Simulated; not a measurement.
# Calculated records

```
Lattice dynamics of Y2C monolayer
1.0
     3.54867    0.00000    0.00000
    -1.77434    3.07324    0.00000
     0.00000    0.00000   28.60000
C Y
1 2
Direct
  0.00000 0.00000 0.34965
  0.33333 0.66667 0.39687
  0.66667 0.33333 0.30243
# method: DFT PBE, scalar-relativistic, plane waves, PAW
# program: unnamed code
# settings of one run: cutoff 420 eV, 18×18×1 k-mesh, 6×6×1 q-mesh, Methfessel-Paxton occupations, smearing width 0.15 eV
# cost: 5 runs, 12 min in all on 8 threads of Arm Neoverse V2, shared host (the runs of this entry)
# notes: Values taken over the cell’s volume include its vacuum. The program’s warnings: eigensolver not converged and symmetry narrowed by fft grid. With no gap, or one that is small against the smearing, the frequencies hang on the k mesh and the smearing, most of all near Kohn anomalies. In a sheet or slab the interpolated bending branch near Γ is rough, since the rotational sum rule isn’t imposed. A phonon run warned that its eigensolver left some bands unconverged in a pass. The starting cell was built on a prototype and not taken from a measurement. These are harmonic frequencies at zero temperature: [rest of the remark cut]
# space group after relaxation (within 0.01 Å): P-3m1
# area per atom: 3.63 Å²
# electronic character: no gap on this mesh
# highest optical mode at the zone centre (no LO-TO term): 392 cm⁻¹
# lowest optical zone-centre mode: 129 cm⁻¹
# lowest mode on the q mesh (acoustic modes at Γ apart): 29.8 cm⁻¹
# highest frequency on the path or at a solved wavevector: 484 cm⁻¹
# zero-point energy per atom: 41.2 meV
# heat capacity at 300 K: 22.2 J/(mol atoms K)
# vibrational entropy at 300 K: 29.6 J/(mol atoms K)
# imaginary modes on the 6×6×1 q mesh: none
```

[Logs are printed without paths, hosts, clocks, repeated set-up lines and the standing remarks that a program may print on its own settings, such as how far it seeks lower states.]

[Hosts, paths, dates, database ids (printed as entryN), source tags and the programs' standing remarks are cut or masked in the printed files.]
